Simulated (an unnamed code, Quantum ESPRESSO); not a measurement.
## InP (001), zinc blende: a film clamped to its substrate

A thin film takes the in-plane lattice of its substrate and is free along the normal. How do the free axis and the stress follow the misfit? The strained cell has c along the film normal; unstrained it is a = 4.1585 Å, b = 4.1585 Å, c = 5.8811 Å, α = 90.00°, β = 90.00°, γ = 90.00°, with 4 atoms.

Calculated with Quantum ESPRESSO 7.5, PBEsol, PseudoDojo 0.4.1 norm-conserving potentials, cutoff 1170 eV, Fermi–Dirac smearing 0.02 eV, k-mesh 7×7×5, no spin polarisation, no spin-orbit coupling.

Relaxed positions at 0 %:

```
atom       x       y       z
  In  0.0000  0.0000  0.0000
  In  0.5000  0.5000  0.5000
   P  0.5000  0.0000  0.7500
   P  0.0000  0.5000  0.2500
```

```
ε∥ (%)   a (Å)   c (Å)  ε⊥ (%)  σ (GPa, tension positive)
    −3  4.0338  6.0715   3.238                      −2.95
    −2  4.0754  6.0084   2.165                      −1.92
    −1  4.1170  5.9444   1.078                      −0.95
     0  4.1585  5.8806  −0.009                      −0.02
     2  4.2417  5.7460  −2.296                       1.63
     3  4.2833  5.6770  −3.470                       2.39
```

**Question.** Fit both responses and give the free strain and the stress at +1 %, a row left out above.

Least squares with y = y0 + y1 ε + y2 ε² (ε in %) gives ε⊥ = −0.019 + (−1.1168) ε + (−0.0109) ε² and σ = −0.03 + (0.889) ε + (−0.028) ε² GPa. The linear terms put the ratio of free to applied strain at −1.117 and the biaxial modulus at 89 GPa.

At +1 % the free strain comes out as −1.147 %. The run itself gives −1.150 %, so the estimate misses by 0.003 %; the fitted rows themselves lie up to 0.010 % off the law.

The stress comes out as 0.83 GPa. The run itself gives 0.83 GPa, so the estimate misses by 0.00 GPa, a rounding's worth.

For a cubic crystal strained in (001), ε⊥/ε∥ = −R with R = 2C12/C11, the modulus is C11 + C12 − 2C12²/C11 = C11(1 + R/2 − R²/2), so C11 = 95 GPa and C12 = 53 GPa.

The negative ε² term means that the crystal stiffens in compression and softens in tension.

The same fit over all rows at other levels or in other programs gives the strain ratio = −1.103 with PBEsol (Quantum ESPRESSO, GBRV), −1.114 with LDA (Quantum ESPRESSO, GBRV) and −1.119 with PBEsol (unnamed code).

Measured cost of this study's runs, whether or not they are used above (InP), on shared hosts:

| program | run | level | atoms | k-mesh | cutoff | hardware | runs | wall time |
| --- | --- | --- | --- | --- | --- | --- | --- | --- |
| unnamed code | cell relaxation | PBEsol | 2 | 8×8×8 | 600 eV | 8 threads of Arm Neoverse V1 | 1 | 2.3 s |
| unnamed code | cell relaxation and bands | PBEsol | 4 | 7×7×5 | 600 eV | 8 threads of Arm Neoverse V1 | 7 | 8.2 to 11 s each |

[Logs are printed without paths, hosts, clocks, repeated set-up lines and the standing remarks that a program may print on its own settings, such as how far it seeks lower states.]
